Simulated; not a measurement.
Records of electronic-structure calculations.

Al in Au(111), 2x2: scattering by a point defect. The cell holds 44 atoms: 43 Au and 1 Al. Cell: a = 5.768 Å, b = 5.768 Å, c = 25.954 Å, α = 86.8°, β = 93.2°, γ = 120.0°. It derives from Au. Regions: lead, 24 atoms (24 Au); scattering region, 20 atoms (19 Au and 1 Al). The structure is stacked along c, and the current runs across the ab planes. The calculation used plane-wave DFT, PBE, PAW files; ballistic transport by layer matching (Landauer), zero bias; PAW set soft_1 (and 1 further level or step), with cutoff 420 eV, 5×5×1 k-mesh, Fermi-Dirac occupations, smearing width 0.1 eV, face Au(111), defect Al, site substitutional, lateral cell 2x2, PAW set soft 1 in one of its runs. The share of channels that pass, rigid is 0.908, the area resistance, rigid is 0.118 fΩ m² and the resistivity per at.% from the area resistance, times 3/4, rigid is 1.50 µΩ cm. It took 1 run, 9.9 min in all on 4 threads of Arm Neoverse V1, shared host (the runs of this entry). The plane of defects adds 0.12 fΩ m². Scaled to one atomic per cent that is 2.0 µΩ cm as it stands and 1.5 with the factor 3/4 for isotropic scattering on a spherical Fermi surface. These are rough estimates of the dilute value, not bounds. One Al in each 2x2 cell reflects 9.2 % of the lead's channels. Spin-orbit coupling is left out, which matters for Au.

[Hosts, paths, dates, database ids (printed as entryN), source tags and the programs' standing remarks are cut or masked in the printed files.]
